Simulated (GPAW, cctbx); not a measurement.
# SiC under hydrostatic strain (PBE): the 111 structure factor

Question: how do the X-ray and electron structure factors of 111 follow the lattice constant, and does the bonding part keep its size?

SiC (F-43m, 8 atoms in the cube) is run at 7 fixed lattice constants; settings at the smallest: PBE, 600 eV, 9×9×9 k-points, Fermi–Dirac width 0.02 eV. All densities: GPAW, PBE, all-electron density rebuilt from PAW, static atoms, no spin–orbit coupling; “free” means superposed spherical PBE atoms. F and V are absolute values.

```csv
a (Å),d (Å),F free (e),F crystal (e),ΔF (e),V free (V),V crystal (V),Δρ at the bond midpoint (e/Å³)
4.2048,2.4276,40.77,41.66,+0.89,7.393,7.006,+0.27
4.2705,2.4656,41.05,41.90,+0.85,7.176,6.812,+0.26
4.3274,2.4984,41.30,42.11,+0.81,6.994,6.649,+0.26
4.3800,2.5288,41.51,42.30,+0.78,6.831,6.504,+0.25
4.4369,2.5616,41.75,42.49,+0.75,6.661,6.352,+0.24
4.5552,2.6299,42.23,42.90,+0.68,6.323,6.050,+0.23
```

**Problem.** Fit |V(111)| of the crystal against a and predict it at a = 4.4939 Å.

Take x = a − 4.4. Least squares by hand for |V| = A + B·x, n = 6: Σx = -0.22520, Σy = 39.3730, Σx² = 0.085993, Σxy = -1.6892. B = (nΣxy − ΣxΣy)/(nΣx² − (Σx)²) = -2.7260, A = (Σy − BΣx)/n = 6.4599. Residuals: +0.014, -0.001, -0.009, -0.010, -0.007, +0.013 V.

At x = 0.0939 the line gives 6.204 V.

A parabola through the same points has an x² coefficient of +0.7819 (r.m.s. residual 0.000, against 0.010 for the line) and gives 6.204 V.

The withheld run gives 6.204 V: the line misses by 0.000 and the parabola by 0.000 V, on a range of 0.956 V across the series. The line's close hit is chance: its residuals are curved and cross zero near this point. Its full row: a (Å) 4.4939, d (Å) 2.5946, F free (e) 41.98, F crystal (e) 42.69, ΔF (e) +0.71, V free (V) 6.495, V crystal (V) 6.204, Δρ at the bond midpoint (e/Å³) +0.23.

|V| falls by 0.119 V, or 1.8 %, for each per cent of expansion. The bonding part ΔF goes from +0.89 e at the smallest cell to +0.68 e at the largest, so it shrinks as the cell expands. In V it is worth -5.2 to -4.3 %.

Wall times in the study that this comes from, which may hold more runs than are used here (SiC), all on 1 thread of Intel Xeon at 2.80GHz (Skylake/Cascade Lake), shared host:

| program | run | level | atoms | k-mesh | cutoff | runs | wall time |
| --- | --- | --- | --- | --- | --- | --- | --- |
| GPAW | SCF and density | PBE | 2 | 9×9×9 | 600 eV | 7 | 14 to 27 s each |
| cctbx | structure factors | – | – | – | – | 7 | 0.45 to 1.4 s each |

Each time is that of one step. Some steps read the files of earlier runs, which need not all be listed here.

[Logs are printed without paths, hosts, clocks, repeated set-up lines and the standing remarks that a program may print on its own settings, such as how far it seeks lower states.]
